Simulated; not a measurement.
## How fast states decay through CaMgCdN2: the bulk crystal and its band edges

PBE DFT, plane waves, PAW files.

The structure was built from a prototype and need not be the compound's stable phase.

It takes space group P3m1 (No. 156, trigonal). Conventional cell: a = 3.602 Å, b = 3.602 Å, c = 6.555 Å, α = 90.00°, β = 90.00°, γ = 120.00°. Ca has 6 N at 2.44 to 2.76 Å nearest. Mg has 3 N at 2.13 Å nearest. Nearest to Cd lie 4 N at 2.31 to 2.45 Å. Nearest to N lie 3 Cd at 2.31 Å and 3 Ca at 2.44 Å. Nearest to N lie 3 Mg at 2.13 Å and 1 Cd at 2.45 Å and 3 Ca at 2.76 Å. It derives from CaMg2N2. Cd for part of the Mg in the CaMg2N2 structure of space group P-3m1. Farther neighbours and most contacts between anions are not listed.

This step gave:

* free energy: -12765.0545 eV
* Fermi energy: 9.723 eV
* gap on the k-mesh: 0.3224 eV
* gap on path: 0.3224 eV, by band count; negative where bands overlap
* direct gap on path: 0.3224 eV
* edge places on path: 0, 0 1/A along the path

Levels at VBM (eV): -7.82, -7.82, -7.66, -7.52, -7.52, -4.50, -0.92, -0.92, -0.30, 0.00, 0.00, 0.32, 4.09, 4.65, 5.21, 5.21.

**Question.** Which input gives these results?

The system, level and task follow from the heading and the kind of results. Meshes, cutoffs and thresholds can't be read from the results; these are the ones that the run used.

Input file input.yaml:

```yaml
crystal:
  lattice:
    - [3.6019318148, 0.0, 0.0]
    - [-1.8009659074, 3.1193644543, 0.0]
    - [0.0, 0.0, 6.5554133845]
  atoms:
    - { symbol: Ca, position: [0.0, 0.0, 0.4851667154] }
    - { symbol: Mg, position: [0.3333333333, 0.6666666667, 0.8293095029] }
    - { symbol: Cd, position: [0.6666666667, 0.3333333333, 0.135262547] }
    - { symbol: "N", position: [0.3333333333, 0.6666666667, 0.2893397981] }
    - { symbol: "N", position: [0.6666666667, 0.3333333333, 0.7609214367] }
kpoints:
  mp_grid: { grid: [8, 8, 4] }
  band_path: { path: [VBM, CBM], npoints: 30 }
scf:
  occupations: { method: fixed }
hamiltonian:
  xc: pbe
output:
  eigenvalues: true
  write_potential: true
  write_density: true
  volumetric_format: npy
```

Launch:

```console
dft run input.yaml --threads 2 --pin off --max-ram 4096MiB --backend cpu --events-out ev --progress --plain --runs-dir out
```

Measured cost: 9.9 s on 2 threads of Arm Neoverse V2, shared host (SCF and bands, PBE, CaMgCdN2, 5 atoms, k-mesh 8×8×4, cutoff 420 eV).

[Logs are printed without paths, hosts, clocks, repeated set-up lines and the standing remarks that a program may print on its own settings, such as how far it seeks lower states.]

[Hosts, paths, dates, database ids (printed as entryN), source tags and the programs' standing remarks are cut or masked in the printed files.]
